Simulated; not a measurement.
# Pd(110) / 3 × (3 Pt(110), 3 Pd(110)) / Pd(110): do interface resistances add?, part 2 of 2

Do coherent reflections add up in Pd(110) / 3 × (3 Pt(110), 3 Pd(110)) / Pd(110)?

unnamed code; plane-wave DFT, PBE, PAW files; ballistic transport by layer matching (Landauer), zero bias; PAW set soft_1.

So far. Step 2 (With 3 films): The lead's potential steps by 1.2 meV from period to period, small in itself. The program estimates the junction's conductance to 4.8 % from the k-mesh, 8.9 % from the leads' distance from neutral and 5.4 % from their steps.

**3. With 4 films, bilayers 4**

The stack now holds 4 films; the k-mesh follows the cell, and the energies span -0.27 to 0.27 eV.

System of this step: Pd(110) / 4 × (3 Pt(110), 3 Pd(110)) / Pd(110). The cell holds 34 atoms: 22 Pd and 12 Pt. Cell: a = 2.751 Å, b = 3.890 Å, c = 47.169 Å, α = 90.0°, β = 90.0°, γ = 90.0°. It derives from Pd and Pt. Regions: lead, 13 atoms (13 Pd); films, 21 atoms (12 Pt and 9 Pd). The structure is stacked along c, and the current runs across the ab planes.

input.yaml reads:

```yaml
crystal:
  lattice:
    - [2.7505039575, 0.0, 0.0]
    - [0.0, 3.8898, 0.0]
    - [0.0, 0.0, 47.1692206297]
  atoms:
    - { symbol: Pd, position: [0.0, 0.0, 0.0145778535] }
    - { symbol: Pd, position: [0.5, 0.5, 0.0437335606] }
    - { symbol: Pd, position: [0.0, 0.0, 0.0728892676] }
    - { symbol: Pd, position: [0.5, 0.5, 0.1020449747] }
    - { symbol: Pd, position: [0.0, 0.0, 0.1312006818] }
    - { symbol: Pd, position: [0.5, 0.5, 0.1603563888] }
    - { symbol: Pt, position: [0.0, 0.0, 0.1898748442] }
    - { symbol: Pt, position: [0.5, 0.5, 0.2197560479] }
    - { symbol: Pt, position: [0.0, 0.0, 0.2496372517] }
    - { symbol: Pd, position: [0.5, 0.5, 0.2791557071] }
    - { symbol: Pd, position: [0.0, 0.0, 0.3083114141] }
    - { symbol: Pd, position: [0.5, 0.5, 0.3374671212] }
    - { symbol: Pt, position: [0.0, 0.0, 0.3669855766] }
    - { symbol: Pt, position: [0.5, 0.5, 0.3968667803] }
    - { symbol: Pt, position: [0.0, 0.0, 0.426747984] }
    - { symbol: Pd, position: [0.5, 0.5, 0.4562664394] }
    - { symbol: Pd, position: [0.0, 0.0, 0.4854221465] }
    - { symbol: Pd, position: [0.5, 0.5, 0.5145778535] }
    - { symbol: Pt, position: [0.0, 0.0, 0.5440963089] }
    - { symbol: Pt, position: [0.5, 0.5, 0.5739775127] }
    - { symbol: Pt, position: [0.0, 0.0, 0.6038587164] }
    - { symbol: Pd, position: [0.5, 0.5, 0.6333771718] }
    - { symbol: Pd, position: [0.0, 0.0, 0.6625328788] }
    - { symbol: Pd, position: [0.5, 0.5, 0.6916885859] }
    - { symbol: Pt, position: [0.0, 0.0, 0.7212070413] }
    - { symbol: Pt, position: [0.5, 0.5, 0.751088245] }
    - { symbol: Pt, position: [0.0, 0.0, 0.7809694487] }
    - { symbol: Pd, position: [0.5, 0.5, 0.8104879041] }
    - { symbol: Pd, position: [0.0, 0.0, 0.8396436112] }
    - { symbol: Pd, position: [0.5, 0.5, 0.8687993182] }
    - { symbol: Pd, position: [0.0, 0.0, 0.8979550253] }
    - { symbol: Pd, position: [0.5, 0.5, 0.9271107324] }
    - { symbol: Pd, position: [0.0, 0.0, 0.9562664394] }
    - { symbol: Pd, position: [0.5, 0.5, 0.9854221465] }
kpoints:
  mp_grid: { grid: [14, 10, 1] }
hamiltonian:
  xc: pbe
  pseudopotentials: { kind: paw, paw: { folder: soft_1 } }
scf:
  occupations: { method: fermi_dirac, width: 0.1 }
output:
  transmission:
    leads: [[0, 1]]
    kmesh: [26, 18]
    e_range: [-0.27, 0.27]
    de: 0.036
  write_potential: true
  write_density: true
  volumetric_format: npy
```

Started as:

```bash
> dft run input.yaml --threads 4 --pin off --max-ram 8192MiB --backend cpu --events-out ev --progress --plain --runs-dir out
```

Numbers of over 12 decimals in the logs are rounded to 6 here.

The log of the run:

```text
[...]
Crystal: 34 atoms, lattice volume = 504.659 Å³
Basis set: ecut = 420 eV, 9861 PW (Γ)
Bands: 368, of which v1, the nominal top of the filled ones, is band 306 counted from 1 (305 counted from 0)
Symmetry: 8 space group operations
[...]
k-points: 48 of 140
[...]
--- Transmission ---
  basis      : 93 plane waves across, 89 finite elements along
  points     : 140, standing for a mesh of 26 x 18
[...]
filled         : 30.3 meV over the level at which it is neutral
    channels       : 2.087607e0 a spin
[...]
slowest decay  : 0.0114 /Å at (0.3462, 0.4444)
  junction   : crystal 0 to crystal 0, -0.00 to 44.42 Å
    transmission   : 1.275319e0 a spin
[...]
resistance     : 3.8719e-4 Ω µm² beyond half of each lead's own
[key lines of the parts left out:]
SCF converged after 12 iterations
Free energy (F): -303701.525007 eV
Fermi energy:    21.032814 eV
```

Elapsed: 17 min, on 4 threads of Arm Neoverse V1, shared host; peak memory 6.5 GiB; 62 min of CPU time.

Numbers from this step:

```yaml
free_energy: -303701.5250 eV
energy_at_zero_smearing: -303700.5326 eV
fermi_energy: 21.03 eV
step_of_the_lead_s_potential: 1.1 meV
estimated_errors_of_the_lead_s_conductance: 0, 3.7, 10 % (band edges, k-mesh, distance from neutral)
lead_conductance_per_cell: 2.244 G₀
conductance_of_the_junction: 9.98e14 S/m²
junction_conductance_per_cell: 1.379 G₀
estimated_errors_of_the_junction_s_conductance: 1.4, 7.3, 4.9, 2, 9.3 % (energy step, band edges, k-mesh, leads' steps, distance from neutral)
area_resistance_that_the_stack_adds_contact_term_taken_off_spin_by_spin: 0.3872 fΩ m²
```

Per spin. The transmission, zone mean by energy, zero at the Fermi level:

```csv
energy (eV),"transmission, zone mean"
-0.270,2.45
-0.234,2.38
-0.198,2.28
-0.162,2.06
-0.126,1.93
-0.090,1.79
-0.054,1.61
-0.018,1.41
0.018,1.28
0.054,1.19
0.090,1.09
0.126,1.04
0.162,1.05
0.198,0.987
0.234,0.860
0.270,0.787
```

The conductance of the junction is 1.0e15 S/m², 4.6 % under the 1.0e15 S/m² of the last finished run, within the error estimates, leads' steps apart, of 8.9 and 9.3 %.

**4. With 5 films, bilayers 5**

The stack now holds 5 films; the k-mesh follows the cell, and the energies span -0.27 to 0.27 eV.

System of this step: Pd(110) / 5 × (3 Pt(110), 3 Pd(110)) / Pd(110). The cell holds 40 atoms: 25 Pd and 15 Pt. Its edges and angles: a = 2.751 Å, b = 3.890 Å, c = 55.523 Å, α = 90.0°, β = 90.0°, γ = 90.0°. It derives from Pd and Pt. Regions: lead, 13 atoms (13 Pd); films, 27 atoms (15 Pt and 12 Pd). The structure is stacked along c, and the current runs across the ab planes.

input.yaml reads:

```yaml
crystal:
  lattice:
    - [2.7505039575, 0.0, 0.0]
    - [0.0, 3.8898, 0.0]
    - [0.0, 0.0, 55.5233958403]
  atoms:
    - { symbol: Pd, position: [0.0, 0.0, 0.0123844368] }
    - { symbol: Pd, position: [0.5, 0.5, 0.0371533105] }
    - { symbol: Pd, position: [0.0, 0.0, 0.0619221842] }
    - { symbol: Pd, position: [0.5, 0.5, 0.0866910579] }
    - { symbol: Pd, position: [0.0, 0.0, 0.1114599316] }
    - { symbol: Pd, position: [0.5, 0.5, 0.1362288053] }
    - { symbol: Pt, position: [0.0, 0.0, 0.1613058474] }
    - { symbol: Pt, position: [0.5, 0.5, 0.1866910579] }
    - { symbol: Pt, position: [0.0, 0.0, 0.2120762684] }
    - { symbol: Pd, position: [0.5, 0.5, 0.2371533105] }
    - { symbol: Pd, position: [0.0, 0.0, 0.2619221842] }
    - { symbol: Pd, position: [0.5, 0.5, 0.2866910579] }
    - { symbol: Pt, position: [0.0, 0.0, 0.3117681] }
    - { symbol: Pt, position: [0.5, 0.5, 0.3371533105] }
    - { symbol: Pt, position: [0.0, 0.0, 0.3625385211] }
    - { symbol: Pd, position: [0.5, 0.5, 0.3876155632] }
    - { symbol: Pd, position: [0.0, 0.0, 0.4123844368] }
    - { symbol: Pd, position: [0.5, 0.5, 0.4371533105] }
    - { symbol: Pt, position: [0.0, 0.0, 0.4622303526] }
    - { symbol: Pt, position: [0.5, 0.5, 0.4876155632] }
    - { symbol: Pt, position: [0.0, 0.0, 0.5130007737] }
    - { symbol: Pd, position: [0.5, 0.5, 0.5380778158] }
    - { symbol: Pd, position: [0.0, 0.0, 0.5628466895] }
    - { symbol: Pd, position: [0.5, 0.5, 0.5876155632] }
    - { symbol: Pt, position: [0.0, 0.0, 0.6126926053] }
    - { symbol: Pt, position: [0.5, 0.5, 0.6380778158] }
    - { symbol: Pt, position: [0.0, 0.0, 0.6634630263] }
    - { symbol: Pd, position: [0.5, 0.5, 0.6885400684] }
    - { symbol: Pd, position: [0.0, 0.0, 0.7133089421] }
    - { symbol: Pd, position: [0.5, 0.5, 0.7380778158] }
    - { symbol: Pt, position: [0.0, 0.0, 0.7631548579] }
    - { symbol: Pt, position: [0.5, 0.5, 0.7885400684] }
    - { symbol: Pt, position: [0.0, 0.0, 0.8139252789] }
    - { symbol: Pd, position: [0.5, 0.5, 0.839002321] }
    - { symbol: Pd, position: [0.0, 0.0, 0.8637711947] }
    - { symbol: Pd, position: [0.5, 0.5, 0.8885400684] }
    - { symbol: Pd, position: [0.0, 0.0, 0.9133089421] }
    - { symbol: Pd, position: [0.5, 0.5, 0.9380778158] }
    - { symbol: Pd, position: [0.0, 0.0, 0.9628466895] }
    - { symbol: Pd, position: [0.5, 0.5, 0.9876155632] }
kpoints:
  mp_grid: { grid: [14, 10, 1] }
hamiltonian:
  xc: pbe
  pseudopotentials: { kind: paw, paw: { folder: soft_1 } }
scf:
  occupations: { method: fermi_dirac, width: 0.1 }
output:
  transmission:
    leads: [[0, 1]]
    kmesh: [26, 18]
    e_range: [-0.27, 0.27]
    de: 0.036
  write_potential: true
  write_density: true
  volumetric_format: npy
```

The log of the run:

```text
[...]
Crystal: 40 atoms, lattice volume = 594.040 Å³
Basis set: ecut = 420 eV, 11629 PW (Γ)
Bands: 432, of which v1, the nominal top of the filled ones, is band 360 counted from 1 (359 counted from 0)
Symmetry: 8 space group operations
[...]
k-points: 48 of 140
[...]
--- Transmission ---
  basis      : 93 plane waves across, 108 finite elements along
  points     : 140, standing for a mesh of 26 x 18
[...]
filled         : 31.5 meV over the level at which it is neutral
    channels       : 2.061966e0 a spin
[...]
slowest decay  : 0.0107 /Å at (0.3462, 0.4444)
  junction   : crystal 0 to crystal 0, -0.00 to 52.77 Å
    transmission   : 1.211743e0 a spin
[...]
resistance     : 4.2528e-4 Ω µm² beyond half of each lead's own
[key lines of the parts left out:]
SCF converged after 12 iterations
Free energy (F): -362194.586636 eV
Fermi energy:    21.115883 eV
```

The job ended after 23 min (4 threads; peak memory 6.8 GiB; 81 min of CPU time).

This step gave:

| Quantity | Value |
| --- | --- |
| free energy | -362194.5866 eV |
| energy at zero smearing | -362193.4292 eV |
| Fermi energy | 21.12 eV |
| step of the lead's potential | 1.2 meV |
| ballistic conductance of the lead | 1.62e15 S/m² |
| estimated errors of the lead's conductance | 0, 3.7, 10.4 % (band edges, k-mesh, distance from neutral) |
| lead conductance per cell | 2.235 G₀ |
| conductance of the junction | 9.59e14 S/m² |
| junction conductance per cell | 1.325 G₀ |
| estimated errors of the junction's conductance | 0.3, 7.3, 5, 4.7, 9.7 % (energy step, band edges, k-mesh, leads' steps, distance from neutral) |
| area resistance that the stack adds (contact term taken off, spin by spin) | 0.4253 fΩ m² |

Per spin. Table of transmission, zone mean by energy, zero at the Fermi level:

```csv
energy (eV),"transmission, zone mean"
-0.270,2.39
-0.234,2.34
-0.198,2.23
-0.162,2.01
-0.126,1.86
-0.090,1.74
-0.054,1.54
-0.018,1.36
0.018,1.21
0.054,1.14
0.090,1.06
0.126,1.03
0.162,1.04
0.198,0.961
0.234,0.831
0.270,0.767
```

The conductance of the junction is 9.6e14 S/m², 3.9 % under the 1.0e15 S/m² of the last finished run, within the error estimates, leads' steps apart, of 9.3 and 9.7 %.

**5. The ladder**

Times are for 4 threads of Arm Neoverse V1, shared host. The series side by side:

```
no.  bilayers  area resistance that the stack adds (contact term taken off, spin by spin) (fΩ m²)  conductance of the junction (S/m²)    time  memory (GiB)
  1         3                                                                              0.3437                             1.05e15  21 min           4.9
  2         4                                                                              0.3872                             9.98e14  17 min           6.5
  3         5                                                                              0.4253                             9.59e14  23 min           6.8
```

**6. With 4 films**

A repeat with a changed input, to see how far the result depends on it.

This step: plane-wave DFT, PBE, PAW files; ballistic transport by layer matching (Landauer), zero bias; changed: scf.eigensolver.kind = "davidson", hamiltonian.hubbard = {"sites": [{"species": "Pt", "l": "d", "u_eff": 2.0}], "double_counting": "amf"}; PAW set soft_1.

System of this step: Pd(110) / 4 × (3 Pt(110), 3 Pd(110)) / Pd(110). The cell holds 34 atoms: 22 Pd and 12 Pt. Cell: a = 2.751 Å, b = 3.890 Å, c = 47.169 Å, α = 90.0°, β = 90.0°, γ = 90.0°. It derives from Pd and Pt. Regions: lead, 13 atoms (13 Pd); films, 21 atoms (12 Pt and 9 Pd). The structure is stacked along c, and the current runs across the ab planes.

input.yaml reads:

```yaml
crystal:
  lattice:
    - [2.7505039575, 0.0, 0.0]
    - [0.0, 3.8898, 0.0]
    - [0.0, 0.0, 47.1692206297]
  atoms:
    - { symbol: Pd, position: [0.0, 0.0, 0.0145778535] }
    - { symbol: Pd, position: [0.5, 0.5, 0.0437335606] }
    - { symbol: Pd, position: [0.0, 0.0, 0.0728892676] }
    - { symbol: Pd, position: [0.5, 0.5, 0.1020449747] }
    - { symbol: Pd, position: [0.0, 0.0, 0.1312006818] }
    - { symbol: Pd, position: [0.5, 0.5, 0.1603563888] }
    - { symbol: Pt, position: [0.0, 0.0, 0.1898748442] }
    - { symbol: Pt, position: [0.5, 0.5, 0.2197560479] }
    - { symbol: Pt, position: [0.0, 0.0, 0.2496372517] }
    - { symbol: Pd, position: [0.5, 0.5, 0.2791557071] }
    - { symbol: Pd, position: [0.0, 0.0, 0.3083114141] }
    - { symbol: Pd, position: [0.5, 0.5, 0.3374671212] }
    - { symbol: Pt, position: [0.0, 0.0, 0.3669855766] }
    - { symbol: Pt, position: [0.5, 0.5, 0.3968667803] }
    - { symbol: Pt, position: [0.0, 0.0, 0.426747984] }
    - { symbol: Pd, position: [0.5, 0.5, 0.4562664394] }
    - { symbol: Pd, position: [0.0, 0.0, 0.4854221465] }
    - { symbol: Pd, position: [0.5, 0.5, 0.5145778535] }
    - { symbol: Pt, position: [0.0, 0.0, 0.5440963089] }
    - { symbol: Pt, position: [0.5, 0.5, 0.5739775127] }
    - { symbol: Pt, position: [0.0, 0.0, 0.6038587164] }
    - { symbol: Pd, position: [0.5, 0.5, 0.6333771718] }
    - { symbol: Pd, position: [0.0, 0.0, 0.6625328788] }
    - { symbol: Pd, position: [0.5, 0.5, 0.6916885859] }
    - { symbol: Pt, position: [0.0, 0.0, 0.7212070413] }
    - { symbol: Pt, position: [0.5, 0.5, 0.751088245] }
    - { symbol: Pt, position: [0.0, 0.0, 0.7809694487] }
    - { symbol: Pd, position: [0.5, 0.5, 0.8104879041] }
    - { symbol: Pd, position: [0.0, 0.0, 0.8396436112] }
    - { symbol: Pd, position: [0.5, 0.5, 0.8687993182] }
    - { symbol: Pd, position: [0.0, 0.0, 0.8979550253] }
    - { symbol: Pd, position: [0.5, 0.5, 0.9271107324] }
    - { symbol: Pd, position: [0.0, 0.0, 0.9562664394] }
    - { symbol: Pd, position: [0.5, 0.5, 0.9854221465] }
kpoints:
  mp_grid: { grid: [14, 10, 1] }
hamiltonian:
  xc: pbe
  hubbard: { sites: [{ species: Pt, l: d, u_eff: 2.0 }], double_counting: amf }
  pseudopotentials: { kind: paw, paw: { folder: soft_1 } }
scf:
  occupations: { method: fermi_dirac, width: 0.1 }
  eigensolver: { kind: davidson }
output:
  transmission:
    leads: [[0, 1]]
    kmesh: [26, 18]
    e_range: [-0.27, 0.27]
    de: 0.036
  write_potential: true
  write_density: true
  volumetric_format: npy
```

The log of the run:

```text
Pd: projections on atomic orbitals take those of the free atom [Ar 3d10] 4s2 4p6 4d10, of charge +0.00 (hamiltonian.pseudopotentials.projection_atoms); the dataset's partial waves leave at most 9.2e-6 of an orbital's norm unspanned inside its sphere
Pt: projections on atomic orbitals take those of the free atom [Kr 4d10 4f14] 5s2 5p6 5d9 6s1, of charge +0.00 (hamiltonian.pseudopotentials.projection_atoms); the dataset's partial waves leave at most 9.1e-5 of an orbital's norm unspanned inside its sphere
Engine: dft, aarch64-unknown-linux-gnu
Pseudopotentials: kind: paw
Pseudopotential: Pd, paw, valence charge 18, recommended cutoff 420 eV (normal), soft_1/Pd.paw
Pseudopotential: Pt, paw, valence charge 18, recommended cutoff 420 eV (normal), soft_1/Pt.paw
Functional definition: PBE
  parameter kappa = 0.804
  parameter beta = 0.066725
  exchange = pbe_x(kappa = kappa, mu = beta*pi^2/3)
  correlation = pbe_c(beta = beta)
davidson cushion auto → off  (block headroom 62 ≥ Hubbard manifold empty extent 6; pin scf.eigensolver.cushion to override)
Crystal: 34 atoms, lattice volume = 504.659 Å³
Basis set: ecut = 420 eV, 9861 PW (Γ)
Bands: 368, of which v1, the nominal top of the filled ones, is band 306 counted from 1 (305 counted from 0)
Symmetry: 8 space group operations
Space group: Pmmm (ITA 47), of the structure as read, at distance tolerance 8.0e-5 Å
k-points: 48 of 140
Non-local potential: Pd, projectors of the file, l = 0: 2, l = 1: 2, l = 2: 2, l = 3: 1
Non-local potential: Pt, projectors of the file, l = 0: 3, l = 1: 2, l = 2: 2, l = 3: 1
PAW form: soft (Blöchl's): semilocal exchange-correlation on the pseudo side does not see the compensation charge
PAW one-centre angular grid: Pd, 590 points (default); XC on 64 Gauss nodes
PAW one-centre angular grid: Pt, 590 points (default); XC on 64 Gauss nodes
Initial density: superposition of atomic densities (chi_scale 0.1, normalization cell, long waves of neutral atoms (reshape's long-wave potential 8.72 eV rms, cloud 2.75 Å wide))
Initial wavefunctions: pseudopotential atomic-orbital guess
Functional: x = pbe(κ = 0.804, μ = 0.219515), c = pbe(β = 0.066725)
SCF iter   1: F=—  HF=-303732.608187 eV  |F-HF|=—  |Δ(HF+E_count)|=         —  Δρ=1.70e-1  dr2=3.38e3  ethr=1.00e-1  ⟨swp⟩=5.4  Hψ=51788  notcnv=0
preconditioner: auto → Kerker (q_TF=auto, 2.817 Å⁻¹)  [metal: Δε(μ)=0.000 eV  Ē_g=8.595 eV  σ=0.100 eV  W_gap=0.00  n_scr=182 (ndim 8)  ℏωp=30.5 eV  f_vac=0.000  D(μ)=44.47/eV (n_scr^D=544)]
SCF iter   2: F=—  HF=-303713.835966 eV  |F-HF|=—  |Δ(HF+E_count)|=    1.88e1  Δρ=1.17e-1  dr2=2.13e3  ethr=1.00e-1  ⟨swp⟩=2.7  Hψ=35385  notcnv=0  defer=1
iter 3 solved again at ethr=7.47e-3 eV; its pass at ethr=1.00e-1 eV (dr2=4.57e1 eV) is discarded
[...]
SCF iter  13: F=—  HF=-303701.691915 eV  |F-HF|=—  |Δ(HF+E_count)|=   1.48e-5  Δρ=1.60e-4  dr2=2.03e-3  ethr=5.49e-7  ⟨swp⟩=2.5  Hψ=33034  notcnv=0  defer=23
[...]
SCF iter  18: F=—  HF=-303701.690974 eV  |F-HF|=—  |Δ(HF+E_count)|=   5.73e-8  Δρ=6.99e-6  dr2=8.99e-7  ethr=3.29e-9  ⟨swp⟩=2.4  Hψ=33287  notcnv=0  defer=19
SCF iter  19: F=—  HF=-303701.690974 eV  |F-HF|=—  |Δ(HF+E_count)|=   1.04e-8  Δρ=4.29e-6  dr2=1.84e-6  ethr=1.47e-10  ⟨swp⟩=2.5  Hψ=33304  notcnv=0  defer=18
SCF iter  20: F=—  HF=-303701.690974 eV  |F-HF|=—  |Δ(HF+E_count)|=   5.94e-9  Δρ=2.50e-6  dr2=9.14e-7  ethr=1.47e-10  ⟨swp⟩=2.4  Hψ=33287  notcnv=0  defer=17
SCF iter  21: F=—  HF=-303701.690974 eV  |F-HF|=—  |Δ(HF+E_count)|=  5.82e-11  Δρ=1.81e-6  dr2=1.29e-7  ethr=1.47e-10  ⟨swp⟩=2.4  Hψ=33296  notcnv=0  defer=15
SCF iter  22: F=-303701.690974 eV  HF=-303701.690974 eV  |F-HF|=9.09e-8  |Δ(HF+E_count)|=   1.16e-9  Δρ=1.05e-6  dr2=9.40e-8  ethr=2.11e-11  ⟨swp⟩=2.4  Hψ=33285  notcnv=0  defer=14
the search or the solves at the SCF's close seem to have found levels that the self-consistency loop had missed (the run counts 1). By its estimate they hold under 1e-12 electrons; where the run keeps them, the occupations were computed again with them
SCF 1 converged in 22 iterations: F = -303701.690974 eV  dr2 = 9.40e-8
[...]
SCF converged after 22 iterations
Free energy (F): -303701.690974 eV
Harris-Foulkes:  -303701.690974 eV  (|F-HF|=9.09e-8)
Internal energy: -303699.746485 eV  (E = F + TS)
E sigma→0 (E₀):  -303700.718729 eV
Entropy (-TS):   -1.944490 eV (-57.191 meV/atom)
Fermi energy:    21.038340 eV
--- Per-component energies (eV) ---
  E_band       = -4586.967724
  E_kinetic    = 17038.294102
  E_local      = -57563.256480  (includes V_loc(G=0)·N_el)
  E_nonlocal   = 10599.459168
  E_hartree    = 22825.793195
  E_xc         = -5842.823205
  E_vxc        = -7121.105290  (∫ρ·V_xc dr)
  E_hubbard    = -0.191898  (on-site DFT+U / exact-exchange correction)
  E_vhub       = -0.383795  (the Hubbard potential's part of the band-sum identity)
  E_paw        = -197642.619346  (= ΣΔE_a)
  E_vpaw       = -13191.585307  (= ΣTr[D̂ρ^β])
  E_aug_tail   = 0.019422  (compensation charges beyond the density's cutoff)
  E_ewald      = -93114.421443
  E_smearing   = -1.944490  (= −TS)
  E_closure    = -0.000000  (closes the sum)
  Σ components = -303701.690974   (vs F -303701.690974, Δ=0.00e0)
DFT+U double counting: amf (around mean field; hamiltonian.hubbard.double_counting)
--- Band table (eV; the first three rows and the last of 48) ---
  k-point 0: bands = [... 302 lower, 20.8756, 20.8772, 20.8912, 20.9157, 20.9175, 20.9299, 20.9513, 21.0137, ... 58 higher]
  k-point 1: bands = [... 302 lower, 20.8285, 20.8293, 20.8505, 20.8561, 20.8697, 20.9003, 20.9178, 20.9869, ... 58 higher]
  k-point 2: bands = [... 302 lower, 20.6837, 20.7000, 20.7803, 20.7862, 20.8562, 20.8796, 20.9083, 20.9931, ... 58 higher]
  k-point 47: bands = [... 302 lower, 21.2997, 21.3317, 21.4407, 21.4665, 21.5247, 21.5421, 22.0999, 22.1793, ... 58 higher]
Occupation matrices written to <dir>
Error: transmission: the Hubbard projectors reach 9.8 Å along the current, further than the layers of crystal 0 that repeat its middle period. If it is a lead, lay that much of it and a period more on either side. If it is a film or a barrier, name the leads in `output.transmission.leads`
```

Elapsed: 13 min, on 4 threads; peak memory 6.7 GiB.

The run ended with an error after its SCF cycle had converged; no result of it is taken.

The program's message: “Error: transmission: the Hubbard projectors reach 9.8 Å along the current, further than the layers of crystal 0 that repeat its middle period. If it is a lead, lay that much of it and a period more on …”

**7. Outcome**

```
area resistance, 3 films : 0.344 fΩ m²
area resistance, 4 films : 0.387 fΩ m²
area resistance, 5 films : 0.425 fΩ m²
```

What this shows: The stack adds 0.34 fΩ m² with 3 films and 0.43 fΩ m² with 5. From 4 films on no step exceeds the two runs' error estimates together, so further interfaces add little that these runs resolve. Atoms sit on ideal sites and aren't relaxed. Spin-orbit coupling is left out, which matters for Pt. The program's error estimate for the conductance, leads' steps apart, is near 9.7 %. Pt(110) is compressed by 0.82 % in plane to fit Pd(110), at its own atomic volume.

[Logs are printed without paths, hosts, clocks, repeated set-up lines and the standing remarks that a program may print on its own settings, such as how far it seeks lower states.]

[Hosts, paths, dates, database ids (printed as entryN), source tags and the programs' standing remarks are cut or masked in the printed files.]
